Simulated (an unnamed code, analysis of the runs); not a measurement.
# Scatterers in a linear Al chain, part 3 of 5

Wanted: T(E), conductance and thermopower of the chain with each of a few defects.

unnamed code; DFT PBE, plane waves, PAW; relaxation of a chain's period (the session's first sound run).

So far, conductance of the lead as this run defines it (G₀): step 3 (bands of the perfect wire) 2.00.

### 5. The open system, 14 atoms

This step: DFT PBE, plane waves, PAW; transmission of a junction in a chain (unnamed code).

The cell is now read as a scatterer between two semi-infinite leads, named by two sites one period apart. The scattering states in its self-consistent potential are matched to the leads' states at each energy. One point across is taken, as for a wire in vacuum.

Contents of input.yaml:

```yaml
crystal:
  lattice:
    - [7.5, 0.0, 0.0]
    - [0.0, 7.5, 0.0]
    - [0.0, 0.0, 34.0646999044]
  atoms:
    - { symbol: Al, position: [0.5, 0.5, 0.0] }
    - { symbol: Al, position: [0.5, 0.5, 0.070900165] }
    - { symbol: Al, position: [0.5, 0.5, 0.14180033] }
    - { symbol: Al, position: [0.5, 0.5, 0.212700496] }
    - { symbol: Al, position: [0.5, 0.5, 0.2816299227] }
    - { symbol: Al, position: [0.5, 0.5, 0.3526180283] }
    - { symbol: Li, position: [0.5, 0.5, 0.4246319865] }
    - { symbol: Al, position: [0.5, 0.5, 0.4990769464] }
    - { symbol: Li, position: [0.5, 0.5, 0.5735076674] }
    - { symbol: Al, position: [0.5, 0.5, 0.6454339944] }
    - { symbol: Al, position: [0.5, 0.5, 0.716399339] }
    - { symbol: Al, position: [0.5, 0.5, 0.787299504] }
    - { symbol: Al, position: [0.5, 0.5, 0.85819967] }
    - { symbol: Al, position: [0.5, 0.5, 0.929099835] }
kpoints:
  mp_grid: { grid: [1, 1, 4] }
scf:
  occupations: { method: fermi_dirac, width: 0.05 }
hamiltonian:
  xc: pbe
output:
  transmission:
    e_range: [-2, 2]
    de: 0.035
    kmesh: [1, 1]
    reduced_basis: true
    leads: [[13, 0]]
  dos: { projected: true, e_range: [-4, 3] }
  write_potential: true
  write_density: true
  volumetric_format: npy
  elf: true
```

Launch:

```sh
$ dft run input.yaml --threads 4 --pin off --max-ram 8192MiB --backend cpu --events-out ev --progress --plain --runs-dir out
```

Numbers of over 12 decimals in the logs are rounded to 6 here.

The program printed:

```text
[...]
Crystal: 14 atoms, lattice volume = 1916.139 Å³
Basis set: ecut = 420 eV, 37489 PW (Γ)
Bands: 35, of which v1, the nominal top of the filled ones, is band 21 counted from 1 (20 counted from 0)
Symmetry: 8 space group operations
[...]
k-points: 3 of 4 (time reversal used)
[...]
SCF iter   1: F=—  HF=-6834.391718 eV  |F-HF|=—  |Δ(HF+E_count)|=         —  Δρ=4.13e-3  dr2=1.57e1  ethr=1.77e-3  ⟨swp⟩=11.7  Hψ=596  notcnv=0
[...]
SCF iter  14: F=-6833.989322 eV  HF=-6833.989322 eV  |F-HF|=2.38e-8  |Δ(HF+E_count)|=   2.02e-8  Δρ=6.01e-7  dr2=3.66e-8  ethr=2.38e-10  ⟨swp⟩=4.0  Hψ=299  notcnv=0
[...]
SCF 1 converged in 14 iterations: F = -6833.989322 eV  dr2 = 3.66e-8
[...]
transmission: 42 of 252 steps passed
transmission: 84 of 252 steps passed
[...]
transmission: 252 of 252 steps passed
WARN: The output density's exchange-correlation potential varies sharply where the density is thin. Do not read a vacuum level from v_tot or v_xc, or from such a field of the output density. On a cell that repeats whose density bears no net charge and no dipole along the vacuum's axis use v_es (v_loc + v_h of the components); under efield.dipole_correction with no amplitude use v_es + v_field, which holds any externa [...]
SCF converged after 14 iterations
Free energy (F): -6833.989322 eV
[...]
Internal energy: -6833.801171 eV  (E = F + TS)
E sigma→0 (E₀):  -6833.895247 eV
Entropy (-TS):   -0.188151 eV (-13.439 meV/atom)
Fermi energy:    -2.399639 eV
[...]
--- Band table (eV) ---
  k-point 0: bands = [... 17 lower, -2.5779, -2.5779, -2.5745, -2.4121, -2.4121, -2.1483, -2.1483, -1.9497, ... 10 higher]
  k-point 1: bands = [... 17 lower, -2.5819, -2.5798, -2.5798, -2.4060, -2.4060, -2.1673, -2.1673, -1.9106, ... 10 higher]
  k-point 2: bands = [... 17 lower, -2.5893, -2.5817, -2.5817, -2.3996, -2.3996, -2.1838, -2.1838, -1.8537, ... 10 higher]
--- Transmission ---
  basis      : 497 plane waves across, 42 finite elements along
  points     : 1, standing for a mesh of 1 x 1
[...]
crystal 0  : Al1, at the sites [13, 0], period 2.4152 Å, over 21.74 Å; its Hamiltonian steps by up to 22.3 meV
[...]
filled         : 2.7 meV over the level at which it is neutral
    channels       : 2.000000e0 a spin
[...]
junction   : crystal 0 to crystal 0, -1.91 to 29.74 Å
    transmission   : 2.034909e-2 a spin
    error estimate : 1.787226e-5 a spin from the reduction of the transverse basis, at the most 7.689146e-4 at 0.520000 eV
    conductance    : 2.9340e12 S/m² at 300 K (2.9473e12 on every other energy)
    error estimate : 0.5 % from the energy spacing and 0.0 % from band edges of the leads and from resonances (wavevectors taken as independent; lower de), 0.1 % from the reduction of the transverse basis, 28.7 % from the steps of its leads' Hamiltonians or their offsets (lay more layers), 1.7 % from the distance to neutral
    resistance     : 3.3720e-1 Ω µm² beyond half of each lead's own
```

It took 23 s on 4 threads of Arm Neoverse V1, shared host; peak memory 1.4 GiB.

This step gave:

- energy at zero smearing: -6833.8952 eV
- transmission at the energy nearest the Fermi level, one spin: 0.02035
- step of the lead's Hamiltonian: 22.3 meV
- conductance of the junction: 0.02130 G₀

Transmission, one spin against energy, zero at the Fermi level:

energy (eV), transmission, one spin and a bar:
```
   -2.000       0.00 
   -1.895       0.00 
   -1.790       0.00 
   -1.685       0.00 
   -1.615       0.00 
   -1.510       0.00 
   -1.405       0.00 
   -1.300       0.00 
   -1.195       0.00 
   -1.090       0.00 
   -0.985       0.00 
   -0.915       0.00 
   -0.810       0.00 
   -0.705       0.00 
   -0.600       0.00 
   -0.495       0.00 
   -0.390       0.00 
   -0.285       0.00 
   -0.215       0.00 
   -0.110       0.01 
   -0.005       0.02 
    0.100       0.04 #
    0.205       0.06 #
    0.310       0.13 ##
    0.415       0.46 #######
    0.485       1.45 ######################
    0.520       1.99 ##############################
    0.590       1.08 ################
    0.695       0.37 ######
    0.800       0.21 ###
    0.905       0.15 ##
    1.010       0.12 ##
    1.115       0.10 ##
    1.185       0.10 #
    1.290       0.09 #
    1.395       0.09 #
    1.500       0.09 #
    1.605       0.10 #
    1.710       0.11 ##
    1.815       0.12 ##
    1.885       0.13 ##
```

The open channels of the lead, one spin by energy, zero at the Fermi level:

```
energy (eV)  open channels of the lead, one spin
     -2.000                                    1
     -1.895                                    1
     -1.790                                    1
     -1.685                                    1
     -1.615                                    1
     -1.510                                    1
     -1.405                                    1
     -1.300                                    1
     -1.195                                    0
     -1.090                                    0
     -0.985                                    0
     -0.915                                    0
     -0.810                                    0
     -0.705                                    0
     -0.600                                    0
     -0.495                                    0
     -0.390                                    0
     -0.285                                    2
     -0.215                                    2
     -0.110                                    2
     -0.005                                    2
      0.100                                    2
      0.205                                    2
      0.310                                    2
      0.415                                    2
      0.485                                    2
      0.590                                    2
      0.695                                    2
      0.800                                    3
      0.905                                    3
      1.010                                    3
      1.115                                    3
      1.185                                    3
      1.290                                    3
      1.395                                    3
      1.500                                    3
      1.605                                    3
      1.710                                    3
      1.815                                    3
      1.885                                    3
```

Projected DOS an atom over height of the atomic layer and energy from the Fermi level. Layers: Al Al Al Al Al Al Li Al Li Al Al Al Al Al (hydrogen named only where alone); broadened by a Gaussian of 0.15 eV, since few k-points sample the long cell.

Ten even steps from '_' (0.00 states/eV) to '@' (6.23 states/eV), each cell a mean:
```
........__..______..__......
__::__::__::______::__::__::
....__..__..__::__..__..__..
::__....__::__@@__::__....__
......__..::__%%__::..__....
..::....----__::__----..::::
::::::--==--__**__--==--::::
::::::::....__::__....::::::
____________________________
__________..______..________
__________::______::________
____________________________
____________________________
____________________________
____________________________
____________________________
____________________________
____________________________
____________________________
____________________________
____________________________
____________________________
```
Columns: height of the atomic layer (Å) from 0 to 31.6; rows upwards: energy from the Fermi level (eV) from -3.98 to 1.47.

Valence density in the ca plane at fractional y = 0.500, with atoms of Al and Li within 0.2 Å of it. It is the smooth field of the valence electrons, not physical close to the nuclei.

Ten steps, logarithmic in the rise over the least value, from '0' (0.0 e/Å³) to '9' (6.6 e/Å³), each cell a mean:
```
00000000000000000000000000000000000000000000
00000000000000000000000000000000000000000000
00000000000000000000000000000000000000000000
00000000000000000000000000000000000000000000
00000000000000000000000000000000000000000000
11111111111111111111110000000000000000000000
22212222222222221112211100001111111111000011
22222222332222332222222111111222222221111112
23332223333222333322233236622332223332366323
23432112443212344211233269952332112332699523
23432113343212343311233258842332123332588423
23332223333222333222232213312232223322133122
22222222222222222222221100011122222211100112
11111111111111111111111000000111111110000001
00000000000000000000000000000000000000000000
00000000000000000000000000000000000000000000
00000000000000000000000000000000000000000000
00000000000000000000000000000000000000000000
00000000000000000000000000000000000000000000
00000000000000000000000000000000000000000000
```
Columns run along c (16.0 Å, from fractional 0.15 to 0.62 of the cell), rows up along a (7.5 Å). Atoms in or near the plane, at fractional coordinates: Al at (0.21, 0.50), Al at (0.28, 0.50), Al at (0.35, 0.50), Li at (0.42, 0.50), Al at (0.50, 0.50), Li at (0.57, 0.50).

Electrostatic potential energy in the ca plane at fractional y = 0.500, with atoms of Al and Li within 0.2 Å of it. With pseudopotentials it is smooth inside the atoms' cores, unlike the true potential.

Values in eV, 11 rows by 16 columns, each cell a mean:
```
  2   2   2   2   2   1   1   1   1   1   1   1   1   1   1   1
  2   2   2   2   2   1   1   1   1   1   1   0   0   1   1   1
  1   1   1   1   1   1   0   0   1   0   0   0   0   0   0   1
 -2  -2  -4  -1  -4  -1  -4  -3  -1  -2   0  -4  -4   0  -2  -1
-12 -13 -16  -9 -17  -9 -15 -14  -5 -14  -3 -15 -14  -3 -14  -4
-14 -14 -14 -13 -11 -13 -15 -14  -8 -21  -5 -14 -14  -6 -21  -8
 -9 -10 -14  -6 -15  -6 -13 -11  -3  -9  -2 -13 -12  -2  -9  -3
  0  -1  -1   0  -2   0  -2  -1   0  -1   0  -2  -2   0  -1   0
  1   1   1   2   1   1   1   1   1   1   1   0   0   1   1   1
  2   2   2   2   2   1   1   1   1   1   1   0   1   1   1   1
  2   2   2   2   2   1   1   1   1   1   1   1   1   1   1   1
```
Columns run along c (16.0 Å, from fractional 0.15 to 0.62 of the cell; values clipped at the 3rd and 97th percentile), rows up along a (7.5 Å). Atoms in or near the plane, at fractional coordinates: Al at (0.21, 0.50), Al at (0.28, 0.50), Al at (0.35, 0.50), Li at (0.42, 0.50), Al at (0.50, 0.50), Li at (0.57, 0.50).

ELF in the ca plane at fractional y = 0.500, with atoms of Al and Li within 0.2 Å of it. It is the smooth field of the valence electrons, not physical close to the nuclei.

Values in units of 1e-1, 11 rows by 16 columns, each cell a mean:
```
0.1 0.1 0.1 0.1 0.1 0.1 0.0 0.1 0.1 0.2 0.4 0.0 0.0 0.4 0.2 0.1
1.5 1.4 1.6 1.7 1.6 1.4 0.6 1.3 1.1 0.6 2.1 0.3 0.3 2.2 0.6 1.2
4.4 4.1 4.4 4.6 4.2 4.3 2.5 5.2 4.2 1.3 6.3 2.3 2.6 6.2 1.1 4.5
7.4 6.9 6.8 7.5 6.4 7.5 5.5 8.4 7.1 1.2 9.0 6.5 6.8 8.7 1.0 7.5
7.5 6.7 4.8 8.7 3.3 8.8 5.3 7.7 6.0 2.8 7.8 7.1 7.3 7.2 2.8 6.6
6.2 5.6 4.3 8.5 2.5 8.3 5.0 6.4 5.6 7.8 6.9 6.3 6.4 6.4 8.0 6.0
7.9 7.2 5.9 8.6 4.8 8.7 5.8 8.4 6.5 1.1 8.4 7.3 7.7 7.9 1.0 7.1
6.7 6.2 6.3 6.7 6.0 6.7 4.7 7.8 6.6 1.4 8.6 5.4 5.7 8.4 1.2 7.0
3.5 3.2 3.5 3.7 3.4 3.3 1.7 3.9 3.1 1.1 5.0 1.4 1.6 4.9 1.0 3.4
0.9 0.8 1.0 1.0 1.0 0.8 0.3 0.7 0.6 0.5 1.4 0.1 0.2 1.5 0.4 0.6
0.0 0.0 0.0 0.0 0.0 0.0 0.0 0.0 0.0 0.1 0.3 0.0 0.0 0.3 0.1 0.0
```
Columns run along c (16.0 Å, from fractional 0.15 to 0.62 of the cell), rows up along a (7.5 Å). Atoms in or near the plane, at fractional coordinates: Al at (0.21, 0.50), Al at (0.28, 0.50), Al at (0.35, 0.50), Li at (0.42, 0.50), Al at (0.50, 0.50), Li at (0.57, 0.50).

By hand: the program gives 2.9340 × 10^12 S/m² over the cell's cross-section of 56.25 Å² = 5.625 × 10^-19 m², so one cell conducts 1.650 × 10^-6 S. Divided by G0 = 2e²/h = 7.748 × 10^-5 S this is 0.0213 G0, a resistance of 606 kΩ.

The conductance is 0.0213 G₀, with 2 channels a spin open in the lead. The lead's Hamiltonian steps by 22.3 meV, which the program lets pass, though it counts in the error estimate. The largest term of the program's error estimate is 29 %.

### 6. Landauer integrals, 14 atoms

This step: Landauer integrals over the computed T(E), interpolated linearly between its energies (analysis of the runs above).

Conductance and thermopower are moments of T(E) over the thermal window; sliding the window along E stands for a gate that leaves T(E) rigid.

This step gave:

```
conductance at 300 K, interpolated from T(E) : 0.02133 G₀
thermopower at 300 K                         : -47.11 μV/K
Lorenz number over L0                        : 0.9670
```

T(E) held rigid; rough near sharp steps of T(E). The conductance at 300 K by shift of the leads' level:

```
shift of the leads' level (eV)  conductance at 300 K (G₀)
                        -0.150                    0.00537
                        -0.050                     0.0149
                         0.000                     0.0213
                         0.100                     0.0368
                         0.200                     0.0633
                         0.300                      0.142
                         0.350                      0.251
                         0.450                      0.934
                         0.550                       1.46
                         0.600                       1.04
                         0.700                      0.407
                         0.800                      0.218
                         0.900                      0.152
                         0.950                      0.134
                         1.050                      0.112
                         1.150                      0.101
                         1.200                     0.0970
                         1.300                     0.0930
                         1.400                     0.0923
                         1.500                     0.0941
                         1.550                     0.0960
                         1.650                      0.102
```

T(E) held rigid; rough near sharp steps of T(E). Table of thermopower at 300 K by shift of the leads' level:

```
shift of the leads' level (eV)  thermopower at 300 K (μV/K)
                        -0.150                        -91.2
                        -0.100                        -73.7
                        -0.050                        -58.8
                         0.000                        -47.1
                         0.050                        -39.8
                         0.100                        -37.7
                         0.150                        -41.2
                         0.200                        -50.3
                         0.250                        -64.9
                         0.300                        -83.4
                         0.350                        -99.4
                         0.400                        -99.9
                         0.450                        -74.9
                         0.500                        -29.0
                         0.550                         21.5
                         0.600                         58.5
                         0.650                         70.8
                         0.700                         63.0
                         0.750                         48.8
                         0.800                         36.4
                         0.850                         27.4
                         0.900                         21.1
                         0.950                         16.6
                         1.000                         13.2
                         1.050                         10.4
                         1.100                         8.16
                         1.150                         6.24
                         1.200                         4.57
                         1.250                         3.10
                         1.300                         1.79
                         1.350                        0.604
                         1.400                       -0.473
                         1.450                        -1.47
                         1.500                        -2.40
                         1.550                        -3.30
                         1.600                        -4.19
                         1.650                        -5.10
```

The two levels move by half the bias each and T(E) is held rigid. Current from the zero-bias T(E) against bias:

```
bias (V)  current from the zero-bias T(E) (μA)
   0.000                                     0
   0.100                                 0.166
   0.200                                 0.339
   0.300                                 0.529
   0.400                                 0.757
   0.500                                  1.06
   0.600                                  1.50
   0.700                                  2.23
   0.800                                  3.61
   0.900                                  6.29
   1.000                                  10.9
   1.100                                  16.7
   1.200                                  21.6
   1.300                                  24.8
   1.400                                  26.8
   1.500                                  28.1
   1.600                                  29.1
   1.700                                  29.8
   1.800                                  30.5
   1.900                                  31.0
   2.000                                  31.5
```

By hand, Mott's formula: S = −(π²k²T/3e) d ln T/dE, and π²k²T/3e = 7.33 μV/K × eV at 300 K. The computed T is 0.0114 at -0.075 eV and 0.0304 at +0.065 eV, so d ln T/dE ≈ 7.03 per eV and S ≈ -51.5 μV/K, against -47.1 from the integrals.

The thermopower is -47.1 μV/K. The Lorenz ratio is 0.97, where the Wiedemann-Franz law gives 1. Moving the level by up to 0.1 eV either way gives -74 to -38 μV/K.

(Part 3 of 5 ends here.)

[Logs are printed without paths, hosts, clocks, repeated set-up lines and the standing remarks that a program may print on its own settings, such as how far it seeks lower states.]

[Hosts, paths, dates, database ids (printed as entryN), source tags and the programs' standing remarks are cut or masked in the printed files.]
